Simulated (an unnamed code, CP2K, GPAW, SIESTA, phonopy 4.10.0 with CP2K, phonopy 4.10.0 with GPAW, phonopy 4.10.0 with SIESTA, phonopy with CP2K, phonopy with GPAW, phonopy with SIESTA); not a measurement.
## BiB (Fm-3m): zone-centre modes from displaced atoms

Is this structure of BiB (Fm-3m) stable at the zone centre, and do the programs agree?

Main program and level: unnamed code; DFT LDA, scalar-relativistic, plane waves, PAW (first level).

Report form: the programs' logs are mostly left out.

The structure was built from a prototype and need not be the compound's stable phase.

## 1. Starting point

The structure is cubic, space group Fm-3m (No. 225). The conventional cell has a = 5.200 Å, b = 5.200 Å, c = 5.200 Å, α = 90.00°, β = 90.00°, γ = 90.00°. B has 6 Bi at 2.60 Å nearest. Nearest to Bi lie 6 B at 2.60 Å. Farther neighbours are not listed.

As a file:

```cif
data_structure
_symmetry_space_group_name_H-M 'Fm-3m'
_symmetry_Int_Tables_number 225
_cell_length_a 5.2000
_cell_length_b 5.2000
_cell_length_c 5.2000
_cell_angle_alpha 90.000
_cell_angle_beta 90.000
_cell_angle_gamma 90.000
_cell_volume 140.61
loop_
_atom_site_label
_atom_site_type_symbol
_atom_site_symmetry_multiplicity
_atom_site_Wyckoff_symbol
_atom_site_fract_x
_atom_site_fract_y
_atom_site_fract_z
_atom_site_occupancy
B1 B 4 a 0.00000 0.00000 0.00000 1
Bi1 Bi 4 b 0.50000 0.00000 0.00000 1
```

## 2. A probe with smearing

A cheap run with smearing and empty bands tells whether the crystal has a gap, which sets the smearing width and the k meshes later on.

The input, input.yaml:

```yaml
crystal:
  lattice:
    - [0.0, 2.6, 2.6]
    - [2.6, 0.0, 2.6]
    - [2.6, 2.6, 0.0]
  atoms:
    - { symbol: B, position: [0.0, 0.0, 0.0] }
    - { symbol: Bi, position: [0.5, 0.5, 0.5] }
kpoints:
  mp_grid: { grid: [6, 6, 6] }
hamiltonian:
  xc: lda
scf:
  occupations: { method: gaussian, width: 0.1 }
output:
  forces: true
  stress: true
  eigenvalues: true
```

On the command line:

```console
$ dft run input.yaml --threads 2 --pin off --max-ram 5120MiB --backend cpu --events-out ev --progress --plain --runs-dir out
```

Elapsed: 3 s, on 2 threads of Arm Neoverse N1, shared host; peak memory 0.24 GiB.

Numbers from this step:

| Property | Result |
| --- | --- |
| pressure | -1.287 GPa |
| volume per atom | 17.58 Å³ |
| gap on the k-mesh | 0 eV |

No gap opens on this mesh, so smearing is kept; the start stands at -1.3 GPa.

## 3. Relaxing the cell and atoms

Harmonic phonons need atoms free of forces, and the cell at zero pressure is wanted, so the reference level first brings cell and atoms to rest.

input.yaml, the sections that differ from step 2:

```yaml
kpoints:
  mp_grid: { grid: [14, 14, 14] }
relax:
  adjacent_minimum: "off"
  f_tol: 0.005
  max_steps: 80
  cell: { stress_tol: 0.05 }
# crystal, hamiltonian, scf, output: as in step 2
```

Wall time 13 s (2 threads); peak memory 0.32 GiB.

Step by step:

```
step  energy less that of the first step (eV)  largest force component (eV/Å)  pressure (GPa)  volume (Å³)
   1                                   0.0000                          0.0000           -1.60        35.15
   2                                   0.0009                          0.0000            2.10        33.85
   3                                  -0.0033                          0.0000           -0.06        34.58
   4                                  -0.0033                          0.0000            0.00        34.55
  5*                                  -0.0031                          0.0000            0.00        34.55
```

Relaxation steps marked * repeat the geometry before them on a plane-wave basis chosen anew for their cell, so energy and pressure can jump there. Relaxation step 2 was tried and not accepted.

Forces are held to the 48 operations that the run works with; a distortion that breaks them can't arise in this run.

```csv
"conventional cell, symmetrised",before,after,change
a (Å),5.200,5.170,-0.6 %
b (Å),5.200,5.170,-0.6 %
c (Å),5.200,5.170,-0.6 %
volume (Å³/atom),17.58,17.28,-1.7 %
```

The relaxed structure:

```cif
data_structure
_symmetry_space_group_name_H-M 'P 1'
_symmetry_Int_Tables_number 1
_cell_length_a 3.6560
_cell_length_b 3.6560
_cell_length_c 3.6560
_cell_angle_alpha 60.000
_cell_angle_beta 60.000
_cell_angle_gamma 60.000
_cell_volume 34.55
loop_
_atom_site_label
_atom_site_type_symbol
_atom_site_fract_x
_atom_site_fract_y
_atom_site_fract_z
_atom_site_occupancy
B1 B 0.00000 0.00000 0.00000 1
Bi2 Bi 0.50000 0.50000 0.50000 1
```

Numbers from this step:

| Item | Value |
| --- | --- |
| pressure | -0.004604 GPa |
| volume per atom | 17.28 Å³ |

## 4. Tight relaxation

Linear response wants forces and stress near zero, so the relaxation is tightened. Mesh or smearing change with it, which can move the cell a little.

The input, input.yaml:

```yaml
crystal:
  lattice:
    - [0.0, 2.5851844787, 2.5851844787]
    - [2.5851844787, 0.0, 2.5851844787]
    - [2.5851844787, 2.5851844787, 0.0]
  atoms:
    - { symbol: B, position: [0.0, 0.0, 0.0] }
    - { symbol: Bi, position: [0.5, 0.5, 0.5] }
kpoints:
  mp_grid: { grid: [16, 16, 16] }
hamiltonian:
  xc: lda
scf:
  occupations: { method: methfessel_paxton, width: 0.15 }
output:
  forces: true
  stress: true
  eigenvalues: true
relax:
  adjacent_minimum: "off"
  f_tol: 0.001
  max_steps: 60
  cell: { stress_tol: 0.01 }
```

The job ended after 12 s (2 threads; peak memory 0.34 GiB).

Little changed from the start: no atom moved by 0.005 Å and no cell edge by 0.1 %.

Worked out from the results:

```
pressure        : -1.86e-4 GPa
volume per atom : 17.27 Å³
```

The pressure is down to 1.9e-4 GPa, small enough for phonons.

## 5. Reference phonons by linear response

Linear response needs no supercell and no finite shift, so it serves as the reference.

The input, input.yaml:

```yaml
crystal:
  lattice:
    - [0.0, 2.5846022637, 2.5846022637]
    - [2.5846022637, 0.0, 2.5846022637]
    - [2.5846022637, 2.5846022637, 0.0]
  atoms:
    - { symbol: B, position: [0.0, 0.0, 0.0] }
    - { symbol: Bi, position: [0.5, 0.5, 0.5] }
kpoints:
  mp_grid: { grid: [16, 16, 16] }
hamiltonian:
  xc: lda
scf:
  occupations: { method: fermi_dirac, width: 0.1 }
output:
  eigenvalues: true
phonons:
  method: dfpt
```

The job ended after 71 s (2 threads; peak memory 0.74 GiB; 72 s of CPU time).

Numbers from this step:

- sum-rule residual before enforcement: 6.00e-5 eV/Å²
- highest optical zone-centre mode (no LO-TO term): 230.7 cm⁻¹
- lowest optical zone-centre mode: 230.7 cm⁻¹

No LO-TO term; unit eigenvectors of the mass-weighted matrix. Modes at Γ, with each element's share of the kinetic energy:

```
mode  frequency (cm⁻¹)  symmetry  B %  Bi %
   1               0.0       T1u    5    95
   2               0.0       T1u    5    95
   3               0.0       T1u    5    95
   4             230.7       T1u   95     5
   5             230.7       T1u   95     5
   6             230.7       T1u   95     5
```

Displacements in mode 5 (230.7 cm⁻¹), the largest set to 1:
```
B1   0.00  0.79  1.00
Bi2  0.00 -0.04 -0.05
```

The lowest optical mode at Γ lies at 231 cm⁻¹.

## 6. Displaced cells, GPAW LDA

At the zone centre all cells move alike, so single atoms of the unit cell are moved, by 0.02 Å along the few directions that symmetry leaves unlike. Plane waves don't move with the atoms and converge with the cutoff; the PAW setups add fixed atomic parts.

This step: DFT LDA, scalar-relativistic, plane waves, GPAW PAW setups (GPAW 26.7.0).

The input, forces.py:

```python
import os
import numpy as np
from ase.io import read, write
from gpaw import GPAW, PW, FermiDirac
from glob import glob
from ase.parallel import parprint, world

def calculator(label):
    return GPAW(mode=PW(500), xc='LDA', kpts={'size': (16, 16, 16), 'gamma': True}, occupations=FermiDirac(0.1),
                convergence={'forces': 1e-4, 'density': 1e-7}, maxiter=200, txt=label + '.txt')

forces = []
for name in sorted(glob('POSCAR-*')):
    atoms = read(name, format='vasp')
    atoms.calc = calculator(name.replace('POSCAR', 'disp'))
    forces.append(atoms.get_forces())
    parprint(name, 'energy', round(atoms.get_potential_energy(), 6), 'eV  largest force', round(float(abs(forces[-1]).max()), 5), 'eV/A', flush=True)
if world.rank == 0:
    np.save('forces.npy', np.array(forces))
```

The input, POSCAR:

```
B  Bi
 1.0000000000000000
     0.0000000000000000    2.5846022636539829    2.5846022636539829
     2.5846022636539829    0.0000000000000000    2.5846022636539829
     2.5846022636539829    2.5846022636539829   -0.0000000000000000
 B   Bi 
   1   1
Direct
  0.0000000000000000 -0.0000000000000000 -0.0000000000000000
  0.4999999999999999  0.4999999999999999  0.4999999999999999
```

The input, displace.py:

```python
import phonopy
from phonopy.interface.calculator import read_crystal_structure, write_supercells_with_displacements

cell, info = read_crystal_structure('POSCAR', interface_mode='vasp')
ph = phonopy.Phonopy(cell, supercell_matrix=[1, 1, 1], primitive_matrix='P')
ph.generate_displacements(distance=0.02)
write_supercells_with_displacements('vasp', ph.supercell, ph.supercells_with_displacements)
ph.save('phonopy_disp.yaml')
print(len(ph.supercells_with_displacements), 'displaced supercells of', len(ph.supercell), 'atoms')
```

On the command line:

```console
$ python displace.py
$ mpirun -n 2 gpaw python forces.py
```

Worked out from the results:

- net force left over, by displaced cell: 0, 0 eV/Å

The largest force component is 0.027 eV/Å.

## 7. Force constants by phonopy, GPAW LDA

Forces over shifts give the constants, symmetry fills in the rest, and the drift of the forces is removed so that the acoustic modes vanish at Γ.

The input, phonons.py:

```python
import numpy as np
import phonopy

ph = phonopy.load('phonopy_disp.yaml', produce_fc=False, is_nac=False)
f = np.load('forces.npy')
ph.forces = f - f.mean(axis=1, keepdims=True)
ph.produce_force_constants()
ph.symmetrize_force_constants()
ph.run_qpoints([[0, 0, 0]])
print('THz', np.round(ph.qpoints.frequencies[0], 3))
ph.set_irreps([0, 0, 0], degeneracy_tolerance=0.05)
ph.show_irreps()
```

On the command line:

```console
$ python phonons.py
```

Numbers from this step:

| Property | Result |
| --- | --- |
| highest optical zone-centre mode (no LO-TO term) | 222.9 cm⁻¹ |
| lowest optical zone-centre mode | 222.9 cm⁻¹ |

No LO-TO term; unit eigenvectors of the mass-weighted matrix. The modes at Γ (shares of kinetic energy by element, %):

```
mode  frequency (cm⁻¹)  symmetry  B %  Bi %
   1               0.0       T1u    5    95
   2               0.0       T1u    5    95
   3               0.0       T1u    5    95
   4             222.9       T1u   95     5
   5             222.9       T1u   95     5
   6             222.9       T1u   95     5
```

The highest optical mode goes from 231 cm⁻¹ in the first level to 223 cm⁻¹ in the same cell.

## 8. The two compared: unnamed-code LDA and GPAW LDA 500

Both runs label their modes, so like is set beside like.

Worked out from the results:

```
root-mean-square difference : 7.8 cm⁻¹
largest difference          : 7.8 cm⁻¹
```

Optical modes, paired by symmetry label. Frequencies side by side, by row:

```
q (reciprocal lattice)  mode  unnamed LDA (cm⁻¹)  GPAW LDA 500 (cm⁻¹)
                 0 0 0     4              230.7                222.9
                 0 0 0     5              230.7                222.9
                 0 0 0     6              230.7                222.9
```

The largest difference on the solved modes is 7.8 cm⁻¹, 3.4 % of the first level's highest frequency, on a mode that goes from 231 to 223 cm⁻¹.

## 9. Displaced cells, CP2K LDA DZVP-MOLOPT-SR-GTH

Gaussian orbitals (DZVP-MOLOPT-SR-GTH) carry the states and a plane-wave grid the density; both limit the forces.

This step: DFT LDA, Gaussian and plane waves, DZVP-MOLOPT-SR-GTH basis, GTH pseudopotentials (CP2K 2026.2).

The input, forces.py:

```python
import os
import numpy as np
from ase.io import read, write
from ase.units import Rydberg
from ase.calculators.cp2k import CP2K
from glob import glob

INP = '''&FORCE_EVAL
 &DFT
  &XC
   &XC_FUNCTIONAL PADE
   &END
  &END
  &MGRID
   REL_CUTOFF 60
  &END
  &QS
   EPS_DEFAULT 1E-12
  &END
  &KPOINTS
   SCHEME MONKHORST-PACK 16 16 16
   GAMMA_CENTERED T
  &END
  &SCF
   EPS_SCF 2E-8
   SCF_GUESS ATOMIC
   ADDED_MOS 8
   &DIAGONALIZATION
   &END
   &MIXING
    METHOD BROYDEN_MIXING
    ALPHA 0.2
    NBUFFER 10
   &END
   &SMEAR
    METHOD FERMI_DIRAC
    ELECTRONIC_TEMPERATURE 1160
   &END
  &END
 &END
&END'''

def calculator(label):
    return CP2K(command='mpirun -n 2 cp2k.psmp -s', label=label, xc=None, basis_set='DZVP-MOLOPT-SR-GTH', basis_set_file='BASIS_MOLOPT',
                potential_file='GTH_POTENTIALS', pseudo_potential='GTH-PADE', cutoff=800 * Rydberg, max_scf=200,
                stress_tensor=False, print_level='MEDIUM', inp=INP)

forces = []
for name in sorted(glob('POSCAR-*')):
    atoms = read(name, format='vasp')
    atoms.calc = calculator(name.replace('POSCAR', 'disp'))
    forces.append(atoms.get_forces())
    print(name, 'energy', round(atoms.get_potential_energy(), 6), 'eV  largest force', round(float(abs(forces[-1]).max()), 5), 'eV/A', flush=True)
    atoms.calc.close()
np.save('forces.npy', np.array(forces))
```

POSCAR is that of step 6.

displace.py is that of step 6.

On the command line:

```console
$ python displace.py
$ python forces.py
```

Worked out from the results:

```
net force left over, by displaced cell : 1.00e-5, 0 eV/Å
```

The largest force component is 0.021 eV/Å.

## 10. From forces to phonons, CP2K LDA DZVP-MOLOPT-SR-GTH

phonons.py is that of step 7.

On the command line:

```console
$ python phonons.py
```

Numbers from this step:

```yaml
highest_optical_zone_centre_mode_no_lo_to_term: 196.1 cm⁻¹
lowest_optical_zone_centre_mode: 196.1 cm⁻¹
```

No LO-TO term; unit eigenvectors of the mass-weighted matrix. The modes at Γ (shares of kinetic energy by element, %):

```
mode  frequency (cm⁻¹)  symmetry  B %  Bi %
   1               0.0       T1u    5    95
   2               0.0       T1u    5    95
   3               0.0       T1u    5    95
   4             196.1       T1u   95     5
   5             196.1       T1u   95     5
   6             196.1       T1u   95     5
```

The highest optical mode goes from 231 cm⁻¹ in the first level to 196 cm⁻¹ in the same cell.

## 11. Side by side: unnamed-code LDA and CP2K LDA DZVP-MOLOPT-SR-GTH 800

Numbers from this step:

- root-mean-square difference: 34.6 cm⁻¹
- largest difference: 34.6 cm⁻¹

Optical modes, paired by symmetry label. Frequencies side by side, by row:

| q (reciprocal lattice) | mode | unnamed-code LDA (cm⁻¹) | CP2K LDA DZVP-MOLOPT-SR-GTH 800 (cm⁻¹) |
| --- | --- | --- | --- |
| 0 0 0 | 4 | 230.7 | 196.1 |
| 0 0 0 | 5 | 230.7 | 196.1 |
| 0 0 0 | 6 | 230.7 | 196.1 |

The largest difference on the solved modes is 34.6 cm⁻¹, 15 % of the first level's highest frequency, on a mode that goes from 231 to 196 cm⁻¹. With one functional a miss of this size is no scatter between programs: it points to the atomic-orbital basis or the pseudopotentials of the second run.

## 12. Displaced cells, SIESTA LDA SZP

Strictly confined atomic orbitals (SZP) keep the basis small; forces then carry an error of the basis and a ripple from the real-space grid.

This step: DFT LDA, numerical atomic orbitals (SZP), PseudoDojo norm-conserving pseudopotentials converted to PSML (SIESTA 5.4.2).

The input, forces.py:

```python
import os
import numpy as np
from ase.io import read, write
from ase.units import Rydberg
from ase.calculators.siesta import Siesta
from ase.calculators.siesta.parameters import Species
from glob import glob

def calculator(label):
    return Siesta(label='siesta', directory=label, command='mpirun -n 2 siesta < PREFIX.fdf > PREFIX.out', xc='PW92', basis_set='SZP',
                  energy_shift=0.02 * Rydberg, mesh_cutoff=800 * Rydberg, spin='non-polarized', pseudo_path=os.path.abspath('pseudo'), symlink_pseudos=True,
                  species=[Species(symbol=e, basis_set='SZP', pseudopotential=e + '.psml') for e in ['B', 'Bi']],
                  fdf_arguments={'kgrid.MonkhorstPack': ['16 0 0 0.0', '0 16 0 0.0', '0 0 16 0.0'], 'SCF.DM.Tolerance': 1e-6, 'MaxSCFIterations': 200, 'SCF.MustConverge': True,
                                 'ElectronicTemperature': '0.1 eV', 'SCF.Mixer.Weight': 0.2, 'SCF.Mixer.History': 8, 'Diag.ParallelOverK': True,
                                 'Grid.CellSampling': ['0.5 0.5 0.0', '0.5 0.0 0.5', '0.0 0.5 0.5']})

forces = []
for name in sorted(glob('POSCAR-*')):
    atoms = read(name, format='vasp')
    atoms.calc = calculator(name.replace('POSCAR', 'disp'))
    forces.append(atoms.get_forces())
    print(name, 'energy', round(atoms.get_potential_energy(), 6), 'eV  largest force', round(float(abs(forces[-1]).max()), 5), 'eV/A', flush=True)
np.save('forces.npy', np.array(forces))
```

POSCAR is that of step 9.

displace.py is that of step 9.

On the command line:

```console
$ python displace.py
$ python forces.py
```

Numbers from this step:

* net force left over, by displaced cell: 1.50e-4, 2.30e-4 eV/Å

The largest force component is 0.040 eV/Å.

## 13. From forces to phonons, SIESTA LDA SZP

phonons.py is that of step 10.

On the command line:

```console
$ python phonons.py
```

Worked out from the results:

```yaml
highest_optical_zone_centre_mode_no_lo_to_term: 274.0 cm⁻¹
lowest_optical_zone_centre_mode: 274.0 cm⁻¹
```

No LO-TO term; unit eigenvectors of the mass-weighted matrix. Modes at Γ, with each element's share of the kinetic energy:

```
mode  frequency (cm⁻¹)  symmetry  B %  Bi %
   1               0.0       T1u    5    95
   2               0.0       T1u    5    95
   3               0.0       T1u    5    95
   4             274.0       T1u   95     5
   5             274.0       T1u   95     5
   6             274.0       T1u   95     5
```

The highest optical mode goes from 231 cm⁻¹ in the first level to 274 cm⁻¹ in the same cell.

## 14. The two compared: unnamed-code LDA and SIESTA LDA SZP

Worked out from the results:

| Property | Result |
| --- | --- |
| root-mean-square difference | 43.3 cm⁻¹ |
| largest difference | 43.3 cm⁻¹ |

Optical modes, paired by symmetry label. Frequencies side by side, by row:

```csv
q (reciprocal lattice),mode,unnamed-code LDA (cm⁻¹),SIESTA LDA SZP (cm⁻¹)
0 0 0,4,230.7,274
0 0 0,5,230.7,274
0 0 0,6,230.7,274
```

The largest difference on the solved modes is 43.3 cm⁻¹, 19 % of the first level's highest frequency, on a mode that goes from 231 to 274 cm⁻¹. With one functional a miss of this size is no scatter between programs: it points to the atomic-orbital basis or the pseudopotentials of the second run.

[end of part 1 of 2]

[Host names and launcher messages were left out of these logs when they were recorded.]

[Logs are printed without paths, hosts, clocks, repeated set-up lines and the standing remarks that a program may print on its own settings, such as how far it seeks lower states.]

[Hosts, paths, dates, database ids (printed as entryN), source tags and the programs' standing remarks are cut or masked in the printed files.]
